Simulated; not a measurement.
## Rb3Bi (model cell, started as anti-ReO3 type): phonon inputs changed

Aim: a phonon run on Rb3Bi (model cell, started as anti-ReO3 type) at the usual settings, then tests of other inputs against it.

Program: an electronic-structure code. Level of theory: DFT PBEsol, scalar-relativistic, plane waves, PAW. Results are calculated unless marked as measured.

The structure was built from a prototype and need not be the compound's stable phase.

## 1. Starting point

The structure is cubic, space group Pm-3m (No. 221). The conventional cell has a = 7.213 Å, b = 7.213 Å, c = 7.213 Å, α = 90.00°, β = 90.00°, γ = 90.00°. Nearest to Bi lie 6 Rb at 3.61 Å. Nearest to Rb lie 2 Bi at 3.61 Å. Farther neighbours are not listed.

## 2. Linear response at the zone centre

The cell comes from relaxations at this level that are not shown. The zone centre is the only wavevector solved here; it holds the modes that light can see, as far as symmetry allows. No field response is asked, since the mesh shows no gap.

File input.yaml:

```yaml
crystal:
  lattice:
    - [7.2126015769, 0.0, 0.0]
    - [0.0, 7.2126015769, 0.0]
    - [0.0, 0.0, 7.2126015769]
  atoms:
    - { symbol: Bi, position: [0.0, 0.0, 0.0] }
    - { symbol: Rb, position: [0.5, 0.0, 0.0] }
    - { symbol: Rb, position: [0.0, 0.5, 0.0] }
    - { symbol: Rb, position: [0.0, 0.0, 0.5] }
kpoints:
  mp_grid: { grid: [6, 6, 6] }
hamiltonian:
  xc: pbesol
scf:
  occupations: { method: methfessel_paxton, width: 0.15 }
output:
  eigenvalues: true
phonons:
  method: dfpt
```

Run with:

```
$ dft run input.yaml --threads 4 --pin off --max-ram 7168MiB --backend cpu --events-out ev --progress --plain --runs-dir out
```

Numbers of over 12 decimals in the logs are rounded to 6 here.

Output:

```text
zone centre: on kpoints.mp_grid the ground state, and the responses unless they are solved on pairs of k-points, stand on 64 of the mesh's 216 k-points, reduced under 8 symmetry operations, with k and −k counted as one. Each operation leaves every solved displacement unchanged or reverses it
Engine: dft, x86_64-unknown-linux-gnu
Pseudopotentials: kind: paw
Pseudopotential: Bi, paw, valence charge 15, recommended cutoff 420 eV (normal), Bi.paw
Pseudopotential: Rb, paw, valence charge 9, recommended cutoff 420 eV (normal), Rb.paw
Functional definition: PBEsol
  exchange = pbesol_x
  correlation = pbesol_c
Crystal: 4 atoms, lattice volume = 375.211 Å³
Basis set: ecut = 420 eV, 7249 PW (Γ), exchange–correlation on 100×100×100 points (8 copies of the dense FFT grid, shifted against one another)
Bands: 26, of which v1, the nominal top of the filled ones, is band 21 counted from 1 (20 counted from 0)
Symmetry: 48 space group operations
k-points: 64 of 216 (irreducible under 8 space group operations)
Non-local potential: Bi, projectors of the file, l = 0: 2, l = 1: 2, l = 2: 2, l = 3: 2
Non-local potential: Rb, projectors of the file, l = 0: 3, l = 1: 2, l = 2: 2
PAW form: soft (Blöchl's): semilocal exchange-correlation on the pseudo side does not see the compensation charge
PAW frozen core: Bi, regenerated for the run's functional, and the local potential with it (the file was generated under x = pbe(κ = 0.804, μ = 0.219515), c = pbe(β = 0.066725))
PAW frozen core: Rb, regenerated for the run's functional, and the local potential with it (the file was generated under x = pbe(κ = 0.804, μ = 0.219515), c = pbe(β = 0.066725))
PAW one-centre angular grid: Bi, 590 points (default); XC on 64 Gauss nodes
PAW one-centre angular grid: Rb, 110 points (default); XC on 64 Gauss nodes
Initial density: superposition of atomic densities (neutral atoms: chi_scale 0, normalization atom), corrected by the library's trained network
Initial wavefunctions: pseudopotential atomic-orbital guess
Functional: x = pbesol(κ = 0.804, μ = 0.123457), c = pbesol(β = 0.046)
SCF iter   1: F=—  HF=-21893.694972 eV  |F-HF|=—  |Δ(HF+E_count)|=         —  Δρ=1.86e-3  dr2=1.12e-1  ethr=1.77e-3  ⟨swp⟩=6.6  Hψ=7541  notcnv=0
preconditioner: auto → LDOS  [insulator: Δε(μ)=0.166 eV  Ē_g=11.128 eV  σ=0.150 eV  W_gap=0.79  n_scr=32 (ndim 8)  ℏωp=9.8 eV  f_vac=0.405  D(μ)=1.70/eV (n_scr^D=6)  ε∞_Penn≈1.8  β→1.0]
SCF iter   2: F=—  HF=-21893.688473 eV  |F-HF|=—  |Δ(HF+E_count)|=   6.50e-3  S|Δr|=    0.00e0  Δρ=1.35e-3  dr2=3.70e-2  ethr=2.67e-4  ⟨swp⟩=3.0  Hψ=3456  notcnv=0  defer=28
SCF iter   3: F=—  HF=-21893.680337 eV  |F-HF|=—  |Δ(HF+E_count)|=   8.14e-3  S|Δr|=    0.00e0  Δρ=2.34e-4  dr2=5.55e-4  ethr=8.80e-5  ⟨swp⟩=2.9  Hψ=2390  notcnv=0  defer=28
SCF iter   4: F=—  HF=-21893.680781 eV  |F-HF|=—  |Δ(HF+E_count)|=   4.43e-4  S|Δr|=    0.00e0  Δρ=1.26e-4  dr2=7.15e-5  ethr=1.32e-6  ⟨swp⟩=2.0  Hψ=2795  notcnv=0  defer=28
SCF iter   5: F=—  HF=-21893.680803 eV  |F-HF|=—  |Δ(HF+E_count)|=   2.19e-5  S|Δr|=    0.00e0  Δρ=2.73e-5  dr2=5.53e-6  ethr=1.70e-7  ⟨swp⟩=2.0  Hψ=2786  notcnv=0  defer=28
SCF iter   6: F=—  HF=-21893.680796 eV  |F-HF|=—  |Δ(HF+E_count)|=   6.88e-6  S|Δr|=    0.00e0  Δρ=9.56e-6  dr2=6.04e-7  ethr=1.32e-8  ⟨swp⟩=2.2  Hψ=3070  notcnv=0  defer=28
SCF iter   7: F=—  HF=-21893.680499 eV  |F-HF|=—  |Δ(HF+E_count)|=   2.96e-4  S|Δr|=    0.00e0  Δρ=3.06e-6  dr2=6.41e-8  ethr=1.44e-9  ⟨swp⟩=2.0  Hψ=1847  notcnv=0  defer=37
SCF iter   8: F=—  HF=-21893.680499 eV  |F-HF|=—  |Δ(HF+E_count)|=   6.40e-9  S|Δr|=    0.00e0  Δρ=4.25e-7  dr2=6.49e-10  ethr=1.53e-10  ⟨swp⟩=3.0  Hψ=3030  notcnv=0  defer=37
SCF iter   9: F=—  HF=-21893.680499 eV  |F-HF|=—  |Δ(HF+E_count)|=   1.10e-9  S|Δr|=    0.00e0  Δρ=7.43e-8  dr2=8.65e-11  ethr=1.55e-12  ⟨swp⟩=2.2  Hψ=3000  notcnv=0  defer=37
SCF iter  10: F=-21893.680499 eV  HF=-21893.680499 eV  |F-HF|=0.00e0  |Δ(HF+E_count)|=  1.35e-10  S|Δr|=    0.00e0  Δρ=1.78e-8  dr2=1.05e-12  ethr=1.00e-12  ⟨swp⟩=10.0  Hψ=9788  notcnv=0
SCF 1 converged in 10 iterations: F = -21893.680499 eV  dr2 = 1.05e-12
  greatest PAW one-centre occupation: 0.986 electrons in one spin orbital (limit 2), on the Bi atom at site 0 (counted from 0), in its partial waves of l = 2
DFPT response loops at Γ: preconditioner auto → none (partly filled bands, converged f_vac=0.411); β = 0.50; Broyden in place of MSR1
SCF converged after 10 iterations
Stability not checked: this state was not tested for a lower state beside it, because cold or Methfessel-Paxton smearing, or corrected tetrahedra, fill the levels in a way that the test cannot read (fill_not_monotonic; see scf.lower_state_search)
Free energy (F): -21893.680499 eV
Harris-Foulkes:  -21893.680499 eV  (|F-HF|=0.00e0)
Internal energy: -21893.683068 eV  (E = F + TS)
E sigma→0 (E₀):  -21893.681142 eV
Entropy (-TS):   0.002569 eV (0.642 meV/atom)
Fermi energy:    1.436037 eV
Step filling:    the computed levels leave a gap of 0.0000 eV = 0.0 smearing widths at the electron count; against every level under it full and every level over it empty, smearing changes F+E_penalty+E_count by +2.832 meV and its σ→0 estimate by +2.190 meV
--- Per-component energies (eV) ---
  E_band       = -558.898661
  E_kinetic    = 879.719176
  E_local      = -5267.818263  (includes V_loc(G=0)·N_el)
  E_nonlocal   = 1084.614226
  E_hartree    = 1848.009877
  E_xc         = -535.026930
  E_vxc        = -549.148688  (∫ρ·V_xc dr)
  E_paw        = -18217.967472  (= ΣΔE_a)
  E_vpaw       = -402.284434  (= ΣTr[D̂ρ^β])
  E_aug_tail   = -0.000469  (compensation charges beyond the density's cutoff)
  E_ewald      = -1685.673979
  E_core_change = 0.460764  (= ΣΔE_core)
  E_smearing   = 0.002569  (= −TS)
  E_closure    = 0.000000  (closes the sum)
  Σ components = -21893.680499   (vs F -21893.680499, Δ=0.00e0)
--- Band table (eV; the first three rows and the last of 64) ---
  k-point 0: bands = [... 17 lower, -7.7612, 1.1099, 1.3694, 1.3694, 1.3694, 3.2977, 3.2977, 4.1618, ... 1 higher]
  k-point 1: bands = [... 17 lower, -7.7320, 0.9139, 1.3566, 1.3566, 1.4674, 3.2431, 3.4048, 4.0463, ... 1 higher]
  k-point 2: bands = [... 17 lower, -7.6732, 0.5928, 1.3315, 1.3315, 1.7223, 2.8414, 3.7087, 3.9062, ... 1 higher]
  k-point 63: bands = [... 17 lower, -7.4244, 0.4941, 0.4941, 0.4941, 2.9472, 3.1299, 3.1299, 3.1299, ... 1 higher]
--- Phonons (Γ-DFPT): 3 representative perturbations + reference, on 64 of 216 k-points (Σ response iterations 10) ---
  k mesh reduced under 8 symmetry operations, with k and −k counted as one. Each operation leaves every solved displacement unchanged or reverses it
  ASR residual: 9.394e-5 → 0.000e0 eV/Å²; symmetrization residual: 4.364e-5 eV/Å²
  ASR residual per site (eV/Å²): 6.20e-5 9.39e-5 9.39e-5 9.39e-5
  Γ frequencies (cm⁻¹): 0.00 0.00 0.00 21.77 21.77 21.77 34.38 34.38 34.38 94.01 94.01 94.01
  non-analytic LO–TO correction: not included (Born effective charges unavailable; polar crystals: no LO–TO splitting at Γ)
```

Run time: 62 s. Hardware: 4 threads of Intel Xeon Platinum 8259CL at 2.50GHz (Skylake/Cascade Lake), shared host; peak memory 2.4 GiB; 3.9 min of CPU time.

The column dr2 measures how far the density is from self-consistency, as an energy; F and HF (Harris–Foulkes) agree once it is small.

Numbers from this step:

```
volume per atom                                         : 93.80 Å³
gap on the k-mesh                                       : 0 eV
sum-rule residual before enforcement                    : 9.39e-5 eV/Å²
point group                                             : m-3m
highest optical mode at the zone centre (no LO-TO term) : 94.01 cm⁻¹
lowest optical zone-centre mode                         : 21.77 cm⁻¹
```

Patterns of degenerate modes are one choice out of their space. The modes at Γ (shares of kinetic energy by element, %):

```csv
mode,frequency (cm⁻¹),symmetry,Bi %,Rb %
1,0.0,acoustic,45,55
2,0.0,acoustic,45,55
3,0.0,acoustic,45,55
4,21.8,T2u,0,100
5,21.8,T2u,0,100
6,21.8,T2u,0,100
7,34.4,T1u,31,69
8,34.4,T1u,31,69
9,34.4,T1u,31,69
10,94.0,T1u,24,76
11,94.0,T1u,24,76
12,94.0,T1u,24,76
```

Displacements in mode 4 (21.8 cm⁻¹), the largest set to 1:
```
Bi1  0.00  0.00  0.00
Rb2  0.00  0.00  1.00
Rb3  0.07  0.00 -1.00
Rb4 -0.07  0.00  0.00
```

Displacements in mode 9 (34.4 cm⁻¹), the largest set to 1:
```
Bi1 -0.03  0.31 -0.64
Rb2 -0.02 -0.48  1.00
Rb3  0.05  0.21  1.00
Rb4  0.05 -0.48 -0.44
```

Before it was imposed, the acoustic sum rule was missed by 9.4e-5 eV/Å². Small misses are needed for a sound result but don't prove that mesh and cutoff are converged. The lowest optical mode is real, 21.8 cm⁻¹.

## 3. Test: looser force threshold

The change under test: looser force threshold. Small displacements give small forces, which a loose threshold can swamp. Against the base run the input also has finite displacements, to which this key belongs, in place of linear response, in the unit cell and a cap on SCF iterations.

input.yaml: that of step 2 with these lines changed.

```diff
@@ -16,2 +16,3 @@
   occupations: { method: methfessel_paxton, width: 0.15 }
+  max_iter: 50
 output:
@@ -19,2 +20,5 @@
 phonons:
-  method: dfpt
+  method: fd
+  supercell: [1, 1, 1]
+  dr2_threshold: 0.0001
+  amplitude: 0.002
```

Output:

```text
Warning: phonons.dr2_threshold = 1e-4 eV is looser than this run's default, which is 1e-7 eV or tighter. The error in the forces grows as the threshold's square root, so leave the key out unless less accurate forces are enough
[...]
Crystal: 4 atoms, lattice volume = 375.211 Å³
Basis set: ecut = 420 eV, 7249 PW (Γ), exchange–correlation on 100×100×100 points (8 copies of the dense FFT grid, shifted against one another)
Bands: 26, of which v1, the nominal top of the filled ones, is band 21 counted from 1 (20 counted from 0)
Symmetry: 48 space group operations
k-points: 20 of 216
[...]
SCF iter   1: F=—  HF=-21893.694905 eV  |F-HF|=—  |Δ(HF+E_count)|=         —  Δρ=1.86e-3  dr2=1.12e-1  ethr=1.77e-3  ⟨swp⟩=6.8  Hψ=2386  notcnv=0
[...]
SCF iter   5: F=-21893.680498 eV  HF=-21893.680497 eV  |F-HF|=9.01e-7  |Δ(HF+E_count)|=   1.03e-5  S|Δr|=    0.00e0  Δρ=2.66e-5  dr2=5.53e-6  ethr=1.69e-7  ⟨swp⟩=13.4  Hψ=3852  notcnv=0
SCF 1 converged in 5 iterations: F = -21893.680498 eV  dr2 = 5.53e-6
[...]
Symmetry: 6 space group operations
k-points: 32 of 216 (time reversal used)
[...]
iter 1 solved again at ethr=4.20e-8 eV; its pass at ethr=3.10e-3 eV (dr2=1.76e-5 eV) is discarded
[...]
SCF iter   2: F=-21893.680489 eV  HF=-21893.680499 eV  |F-HF|=1.08e-5  |Δ(HF+E_count)|=   5.57e-6  S|Δr|=    0.00e0  Δρ=4.86e-5  dr2=1.31e-5  ethr=4.20e-8  ⟨swp⟩=7.1  Hψ=4724  notcnv=0
SCF 2 converged in 2 iterations: F = -21893.680489 eV  dr2 = 1.31e-5
Symmetry: 2 space group operations
k-points: 68 of 216 (time reversal used)
[...]
SCF iter   2: F=-21893.680496 eV  HF=-21893.680498 eV  |F-HF|=1.99e-6  |Δ(HF+E_count)|=   4.65e-6  S|Δr|=    0.00e0  Δρ=1.85e-5  dr2=2.72e-6  ethr=1.66e-8  ⟨swp⟩=6.9  Hψ=8316  notcnv=0
SCF 3 converged in 2 iterations: F = -21893.680496 eV  dr2 = 2.72e-6
WARN: the harmonic batch's force constants are those of the typed 0.002 Å and are not confirmed by those of another step (scf.occupations.method, Limitations): at a shorter step the SCFs' stop would leave too much of the work: a tighter phonons.dr2_threshold lets one be taken
SCF converged after 5 iterations
[...]
Free energy (F): -21893.680498 eV
[...]
Internal energy: -21893.683064 eV  (E = F + TS)
E sigma→0 (E₀):  -21893.681139 eV
Entropy (-TS):   0.002566 eV (0.642 meV/atom)
Fermi energy:    1.434400 eV
[...]
--- Band table (eV; the first three rows and the last of 20) ---
  k-point 0: bands = [... 17 lower, -7.7632, 1.1079, 1.3677, 1.3677, 1.3677, 3.2964, 3.2964, 4.1611, ... 1 higher]
  k-point 1: bands = [... 17 lower, -7.7340, 0.9122, 1.3550, 1.3550, 1.4656, 3.2414, 3.4035, 4.0452, ... 1 higher]
  k-point 2: bands = [... 17 lower, -7.6753, 0.5912, 1.3299, 1.3299, 1.7205, 2.8391, 3.7073, 3.9049, ... 1 higher]
  k-point 19: bands = [... 17 lower, -7.4264, 0.4926, 0.4926, 0.4926, 2.9436, 3.1279, 3.1279, 3.1279, ... 1 higher]
--- Phonons: 2 displaced members + reference (amplitude 0.002 Å, Σ member SCF iterations 4) ---
  symmetry images taken by strict's conditions (phonons.symmetry_images: auto; settled by no image being taken that strict refuses)
  ASR residual: 2.970e0 → 0.000e0 eV/Å²; symmetrization residual: 3.793e-2 eV/Å²
  largest component of a force at the reference: 1.0e-29 eV/Å
  ASR residual per site (eV/Å²): 2.97e0 4.17e-1 4.17e-1 4.17e-1
[...]
density of states and harmonic sums: on the 9×9×9 q-mesh, interpolated from the force constants of a 1×1×1 supercell (no non-analytic term)
  largest difference from the sums on the solved wave vectors: F 8.65e-1 eV, S 1.12e-3 and C_V 2.58e-4 eV/K
  zero-point energy: 0.033238 eV/cell   skipped modes (ω ≤ 0): 3   left out of the sums: 3.43e-4 of the cell's modes: C_V's classical limit lies that fraction below 3 k_B per atom; for a crystal, a wire or a layer, F and S can be off by more, and a phonons.interpolated_qmesh denser along its periods is the remedy for the sampling
```

It took 14 s on 4 threads; peak memory 1 GiB.

The run finished. A setting was moved off its sound value on purpose, so it serves as a test and not as the result.

The fault put into the input: a force threshold too loose for the displacement.

(Part 1 of 2 ends here.)

[Logs are printed without paths, hosts, clocks, repeated set-up lines and the standing remarks that a program may print on its own settings, such as how far it seeks lower states.]

[Hosts, paths, dates, database ids (printed as entryN), source tags and the programs' standing remarks are cut or masked in the printed files.]
